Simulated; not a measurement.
# Cl-terminated C(111) slab, 1 bilayer: heat capacity C_V against temperature, fitted and tested on a withheld row

System: Cl-terminated C(111) slab, 1 bilayer, 2 C and 2 Cl in the cell. Cell as run: a = 2.843, b = 2.843, c = 31.831 Å, angles 90.0, 90.0, 120.0°, 4 atoms. From the study “Lattice dynamics of Cl-terminated C(111) slab, 1 bilayer”.

Method: DFT LDA, scalar-relativistic, plane waves, PAW; PAW set soft_1. Settings shared by all rows: cutoff 420 eV, 12×12×1 k-mesh, 6×6×1 q-mesh, fixed occupations, PAW set soft 1. Values taken over the cell's volume include its vacuum. The program's warnings: phonon interpolation lacks quadrupole term and symmetry narrowed by fft grid. Without the field, the optical modes at Γ span 99 to 1061 cm⁻¹. In a sheet or slab the interpolated bending branch near Γ is rough, since the rotational sum rule isn't imposed. The starting cell was built on a prototype and not taken from a measurement. These are harmonic frequencies at zero temperature: anharmonic shifts, linewidths and thermal expansion are left out.

Harmonic thermodynamic functions per atom, from the density of states. Interpolated from a 6×6×1 q mesh.

Computed values, one withheld:

```
temperature (K)  heat capacity C_V (J/mol-atom/K)
              0                              0.00
            100                              5.29
            200                             12.16
            300                             16.56
            400                             19.26
            500                             20.92
            600                             21.98
            700                             22.68
            800                             23.16
            900                             23.51
           1000                                 ?
```

Choose a law, fit it, and give the withheld heat capacity C_V (temperature = 1000 K).

**Law.** At high temperature the harmonic heat capacity approaches 3R as C_V = 3R (1 − Θ²/20T²), a straight line in 1/T², with Θ the second-moment Debye temperature. Only rows above 0.85 × 3R are used. In symbols, C_V = c0 + c1 (10⁴/T²), with heat capacity C_V in J/mol-atom/K.

**Fit.** Least squares on 4 rows: the means are 0.0190393 for 10⁴/T² and 22.8325 for the value; the sums about the means are Sxx = 1.3470e-4 and Sxy = -0.0133114. So c1 = Sxy/Sxx = -98.8253 and c0 = 22.8325 − c1 × 0.0190393 = 24.7141.

```
temperature (K)    10⁴/T²  computed     fit  computed − fit
            600  0.027778     21.98  21.969           0.011
            700  0.020408     22.68  22.697          -0.017
            800  0.015625     23.16  23.170          -0.010
            900  0.012346     23.51  23.494           0.016
```

The intercept, 24.71, stands against 3R = 24.94 J/(mol K). From the slope, Θ = √(−20 × 10⁴ c1 / c0) = 894 K. The 1/T⁴ term that the line leaves out flattens the slope, so this Θ is somewhat low.

**Prediction.** At temperature = 1000 K, 10⁴/T² = 0.01, so the law predicts 23.726 J/mol-atom/K. The computed value is 23.77 J/mol-atom/K, 0.044 above the prediction (0.2 % of it). The row lies beyond the fitted rows, so this is an extrapolation. The miss is 3.2 times the rms residual of the fit, 0.014.

Measured cost: 9 min on 4 threads of Arm Neoverse V2, shared host (DFPT phonons, LDA, CCl, 4 atoms, k-mesh 12×12×1, cutoff 420 eV, q-mesh 6×6×1).

[Logs are printed without paths, hosts, clocks, repeated set-up lines and the standing remarks that a program may print on its own settings, such as how far it seeks lower states.]

[Hosts, paths, dates, database ids (printed as entryN), source tags and the programs' standing remarks are cut or masked in the printed files.]
